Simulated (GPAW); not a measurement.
## Screening of a field by Ti2CO2 MXene monolayer

How does Ti2CO2 MXene monolayer screen a perpendicular field?

Program: GPAW 26.7.0. Level of theory: GPAW, PAW setups; layer in a repeated cell with vacuum, relaxation of atoms and in-plane cell, in the first sound run; inputs show where later runs differ. Results are calculated unless marked as measured.

### Step 1. Starting point

The cell holds 5 atoms: 2 O, 2 Ti and 1 C. Cell: a = 3.100 Å, b = 3.100 Å, c = 20.643 Å, α = 90.0°, β = 90.0°, γ = 120.0°. Vacuum lies along c.

### Step 2. Relaxing the atoms

The atoms are relaxed first, since the surface dipole, and with it the work function, follows the positions of the outer layers.

File run.py:

```python
import json
import numpy as np
from ase import Atoms
from ase.filters import FrechetCellFilter
from ase.optimize import BFGS
from gpaw import GPAW, PW

slab = Atoms(
    ['O', 'Ti', 'C', 'Ti', 'O'],
    positions=[
        [-0.00000, 1.78992, 8.00000],
        [1.55012, 0.89496, 9.09826],
        [0.00000, 0.00000, 10.32153],
        [-0.00000, 1.78992, 11.54480],
        [1.55012, 0.89496, 12.64306]],
    cell=[[3.10024, 0.0, 0.0], [-1.55012, 2.68489, 0.0], [0.0, 0.0, 20.6431]],
    pbc=[True, True, True])

slab.calc = GPAW(mode=PW(600), xc='PBE', kpts={'size': (12, 12, 1), 'gamma': True},
                 occupations={'name': 'fermi-dirac', 'width': 0.05}, nbands='160%',
                 convergence={'density': 1e-05}, maxiter=200,
                 symmetry={'tolerance': 1e-3}, txt='slab.txt')
result = {}
# The in-plane cell is free; stress needs a cell that repeats along all three vectors
path = []
opt = BFGS(FrechetCellFilter(slab, mask=[1, 1, 0, 0, 0, 1]), maxstep=0.2)
opt.attach(lambda: path.append((slab.get_potential_energy(), slab.positions.tolist(), slab.get_forces().tolist())))
result['relaxed'] = bool(opt.run(fmax=0.02, steps=45))
result['path'] = path
result['cell'] = slab.cell.tolist()
print('in-plane lattice', slab.cell.cellpar().round(4)[[0, 1, 5]])
energy = slab.get_potential_energy()
fermi = slab.calc.get_fermi_level()
v = slab.calc.get_electrostatic_potential().mean((0, 1)) - fermi
n = slab.calc.get_pseudo_density().mean((0, 1))
L = slab.cell[2, 2]
z = np.arange(len(v)) * L / len(v)
low, high = slab.positions[:, 2].min(), slab.positions[:, 2].max()
below, above = np.interp([low - 5.8, high + 5.8], z, v)
slopes = [np.interp(x, z, np.gradient(v, z)) for x in (low - 5.8, high + 5.8)]
eps = np.array([[slab.calc.get_eigenvalues(k, s) for k in range(len(slab.calc.get_ibz_k_points()))]
                for s in range(slab.calc.get_number_of_spins())]) - fermi
top, bottom = eps[eps < 0].max(), eps[eps > 0].min()
dipole = slab.get_dipole_moment()[2]
print(f'energy {energy:.4f} eV, Fermi level {fermi:.4f} eV, dipole {dipole:.5f} e A')
print(f'potential 5.8 A off the faces, from the Fermi level: lower {below:.4f} eV, upper {above:.4f} eV')
print(f'slope of the potential there: lower {slopes[0]:.5f}, upper {slopes[1]:.5f} eV/A')
print(f'nearest levels on the mesh: {top:.4f} and {bottom:.4f} eV')
print('magnetic moment', round(slab.get_magnetic_moment(), 3))
result.update(energy=energy, fermi=fermi, dipole=dipole, below=below, above=above, slopes=slopes, edges=[top, bottom],
              z=z.tolist(), v=v.tolist(), n=n.tolist(), positions=slab.positions.tolist(),
              forces=slab.get_forces(apply_constraint=False).tolist(), moments=slab.get_magnetic_moments().tolist())
json.dump(result, open('result.json', 'w'))
```

Launch:

```
OMP_NUM_THREADS=1 OPENBLAS_NUM_THREADS=1 python run.py
```

The log of the run:

```text
Step          Energy          fmax
BFGS:    0      -42.200836        3.658260
BFGS:    1      -42.694411        1.828031
BFGS:    2      -42.922128        0.641105
BFGS:    3      -42.935113        0.562291
BFGS:    4      -42.953085        0.227929
BFGS:    5      -42.950418        0.115756
BFGS:    6      -42.949072        0.104063
BFGS:    7      -42.947708        0.113892
BFGS:    8      -42.944704        0.081461
BFGS:    9      -42.944150        0.030067
BFGS:   10      -42.944542        0.006291
in-plane lattice [  3.0112   3.0112 120.    ]
energy -42.9439 eV, Fermi level -1.1648 eV, dipole -0.00056 e A
potential 5.8 A off the faces, from the Fermi level: lower 5.7431 eV, upper 5.7459 eV
slope of the potential there: lower -0.00093, upper -0.00032 eV/A
nearest levels on the mesh: -0.1073 and 0.1685 eV
magnetic moment 0.0
```

It took 8.4 min on 1 thread of Intel Xeon Platinum 8488C (Sapphire Rapids), shared host; peak memory 0.39 GiB.

This run has no spin polarisation, although Ti can carry a moment.

This step gave:

```yaml
dipole_along_the_normal: -5.55e-4 e·Å
levels_nearest_the_fermi_level_on_the_mesh: -0.1073, 0.1685 eV from the Fermi level
```

Electrostatic potential energy of an electron (without an applied field's), less the Fermi level, planar mean against z:

```
z (Å)  electrostatic potential energy of an electron (without an applied field's), less the Fermi level, planar mean (eV)
  0.0                                                                                                                5.74
  0.5                                                                                                                5.74
  1.0                                                                                                                5.74
  1.5                                                                                                                5.74
  2.0                                                                                                                5.74
  2.5                                                                                                                5.74
  3.0                                                                                                                5.74
  3.5                                                                                                                5.74
  4.0                                                                                                                5.74
  4.5                                                                                                                5.74
  5.0                                                                                                                5.74
  5.5                                                                                                                5.74
  6.0                                                                                                                5.72
  6.5                                                                                                                5.65
  7.0                                                                                                                5.21
  7.5                                                                                                                2.40
  8.0                                                                                                               -11.0
  8.5                                                                                                               -12.2
  9.0                                                                                                               -19.3
  9.5                                                                                                               -9.74
 10.0                                                                                                               -6.96
 10.5                                                                                                               -9.47
 11.0                                                                                                               -7.00
 11.5                                                                                                               -18.2
 12.0                                                                                                               -14.3
 12.5                                                                                                               -13.1
 13.0                                                                                                              0.0592
 13.5                                                                                                                4.87
 14.0                                                                                                                5.60
 14.5                                                                                                                5.72
 15.0                                                                                                                5.74
 15.5                                                                                                                5.75
 16.0                                                                                                                5.75
 16.5                                                                                                                5.75
 17.0                                                                                                                5.75
 17.5                                                                                                                5.75
 18.0                                                                                                                5.75
 18.5                                                                                                                5.75
 19.0                                                                                                                5.75
 19.5                                                                                                                5.75
 20.0                                                                                                                5.75
 20.5                                                                                                                5.74
```

Table of pseudo valence density, planar mean by z:

```
z (Å)  pseudo valence density, planar mean (e/Å³)
  5.0                                      3.2e-5
  5.5                                      1.7e-4
  6.0                                     0.00101
  6.5                                     0.00618
  7.0                                      0.0403
  7.5                                       0.271
  8.0                                       0.916
  8.5                                        1.01
  9.0                                        1.55
  9.5                                       0.723
 10.0                                       0.509
 10.5                                       0.529
 11.0                                       0.551
 11.5                                        1.44
 12.0                                        1.14
 12.5                                       0.993
 13.0                                       0.438
 13.5                                      0.0706
 14.0                                      0.0106
 14.5                                     0.00173
 15.0                                      2.9e-4
 15.5                                      5.1e-5
```

The relaxation lowered the energy of the cell by 0.743 eV (energies extrapolated to zero smearing; the optimiser's log prints free energies). The largest force left on a free atom is 0.0063 eV/Å.

### Step 3. Plane waves, PBE

The work function is the vacuum plateau of the electrostatic potential less the Fermi level; a dipole layer lets the two faces have plateaus of their own.

This step: GPAW, PAW setups; slab in vacuum (GPAW 26.7.0).

The cell differs from the one that the last finished run ended in (c 20.643 → 20.465 Å).

Edit run.py of step 2 so:

```diff
@@ -3,4 +3,2 @@
 from ase import Atoms
-from ase.filters import FrechetCellFilter
-from ase.optimize import BFGS
 from gpaw import GPAW, PW
@@ -10,23 +8,16 @@
     positions=[
-        [-0.00000, 1.78992, 8.00000],
-        [1.55012, 0.89496, 9.09826],
-        [0.00000, 0.00000, 10.32153],
-        [-0.00000, 1.78992, 11.54480],
-        [1.55012, 0.89496, 12.64306]],
-    cell=[[3.10024, 0.0, 0.0], [-1.55012, 2.68489, 0.0], [0.0, 0.0, 20.6431]],
-    pbc=[True, True, True])
+        [0.00000, 1.73851, 8.00000],
+        [1.50560, 0.86926, 8.92088],
+        [0.00000, 0.00000, 10.23245],
+        [0.00000, 1.73851, 11.54403],
+        [1.50560, 0.86926, 12.46491]],
+    cell=[[3.0112, -0.0, 0.0], [-1.5056, 2.60778, 0.0], [0.0, 0.0, 20.4649]],
+    pbc=[True, True, False])
 
-slab.calc = GPAW(mode=PW(600), xc='PBE', kpts={'size': (12, 12, 1), 'gamma': True},
+slab.calc = GPAW(mode=PW(500), xc='PBE', kpts={'size': (12, 12, 1), 'gamma': True},
                  occupations={'name': 'fermi-dirac', 'width': 0.05}, nbands='160%',
                  convergence={'density': 1e-05}, maxiter=200,
+                 poissonsolver={'dipolelayer': 'xy'},
                  symmetry={'tolerance': 1e-3}, txt='slab.txt')
 result = {}
-# The in-plane cell is free; stress needs a cell that repeats along all three vectors
-path = []
-opt = BFGS(FrechetCellFilter(slab, mask=[1, 1, 0, 0, 0, 1]), maxstep=0.2)
-opt.attach(lambda: path.append((slab.get_potential_energy(), slab.positions.tolist(), slab.get_forces().tolist())))
-result['relaxed'] = bool(opt.run(fmax=0.02, steps=45))
-result['path'] = path
-result['cell'] = slab.cell.tolist()
-print('in-plane lattice', slab.cell.cellpar().round(4)[[0, 1, 5]])
 energy = slab.get_potential_energy()
```

The log of the run:

```text
energy -42.2200 eV, Fermi level -1.1217 eV, dipole 0.00012 e A
potential 5.8 A off the faces, from the Fermi level: lower 5.7450 eV, upper 5.7422 eV
slope of the potential there: lower -0.00061, upper 0.00061 eV/A
nearest levels on the mesh: -0.1097 and 0.1709 eV
magnetic moment 0.0
```

Wall time 36 s (1 thread); peak memory 0.23 GiB.

Numbers from this step:

| Item | Value |
| --- | --- |
| dipole along the normal | 1.25e-4 e·Å |
| levels nearest the Fermi level on the mesh | -0.1097, 0.1709 eV from the Fermi level |
| upper work function | 5.742 eV |
| lower work function | 5.745 eV |

Electrostatic potential energy of an electron (without an applied field's), less the Fermi level, planar mean against z:

z (Å), electrostatic potential energy of an electron (without an applied field's), less the Fermi level, planar mean (eV) and a bar from the least value:
```
      0.0        5.7 ##############################
      0.5        5.7 ##############################
      1.0        5.7 ##############################
      1.5        5.7 ##############################
      2.0        5.7 ##############################
      2.5        5.7 ##############################
      3.0        5.7 ##############################
      3.5        5.7 ##############################
      4.0        5.7 ##############################
      4.5        5.7 ##############################
      5.0        5.7 ##############################
      5.5        5.7 ##############################
      6.0        5.7 ##############################
      6.5        5.6 ##############################
      7.0        5.0 #############################
      7.5        1.1 ########################
      8.0      -12.7 ########
      8.5      -13.3 #######
      9.0      -19.0 
      9.5       -7.9 ##############
     10.0       -8.5 #############
     10.5       -7.8 ##############
     11.0       -8.5 #############
     11.5      -19.2 
     12.0      -12.8 ########
     12.5      -12.3 ########
     13.0        1.6 #########################
     13.5        5.1 #############################
     14.0        5.6 ##############################
     14.5        5.7 ##############################
     15.0        5.7 ##############################
     15.5        5.7 ##############################
     16.0        5.7 ##############################
     16.5        5.7 ##############################
     17.0        5.7 ##############################
     17.5        5.7 ##############################
     18.0        5.7 ##############################
     18.5        5.7 ##############################
     19.0        5.7 ##############################
     19.5        5.7 ##############################
     20.0        5.7 ##############################
```

Pseudo valence density, planar mean against z:

z (Å), pseudo valence density, planar mean (e/Å³) and a bar:
```
     0.00       0.00 
     0.57       0.00 
     1.14       0.00 
     1.71       0.00 
     2.27       0.00 
     2.65       0.00 
     3.22       0.00 
     3.79       0.00 
     4.36       0.00 
     4.93       0.00 
     5.50       0.00 
     6.06       0.00 
     6.63       0.01 
     7.20       0.12 ##
     7.58       0.47 #########
     8.15       0.99 ###################
     8.72       1.40 ##########################
     9.29       0.94 ##################
     9.85       0.50 #########
    10.42       0.53 ##########
    10.99       0.62 ############
    11.56       1.59 ##############################
    12.13       0.96 ##################
    12.70       0.76 ##############
    13.07       0.24 #####
    13.64       0.03 #
    14.21       0.00 
    14.78       0.00 
    15.35       0.00 
    15.92       0.00 
    16.49       0.00 
    17.05       0.00 
    17.62       0.00 
    18.00       0.00 
    18.57       0.00 
    19.14       0.00 
    19.71       0.00 
    20.28       0.00
```

Force by atom:

```
atom  x (eV/Å)  y (eV/Å)  z (eV/Å)    size
  O1    0.0000    0.0000   -0.0823  0.0823
 Ti2    0.0000    0.0000    0.0524  0.0524
  C3    0.0000    0.0000    0.0000  0.0000
 Ti4    0.0000    0.0000   -0.0524  0.0524
  O5    0.0000    0.0000    0.0823  0.0823
```

The potential is flat to 6.1e-4 eV/Å where it is read, so the vacuum is wide enough.

[end of part 1 of 3]

[Logs are printed without paths, hosts, clocks, repeated set-up lines and the standing remarks that a program may print on its own settings, such as how far it seeks lower states.]

[Hosts, paths, dates, database ids (printed as entryN), source tags and the programs' standing remarks are cut or masked in the printed files.]
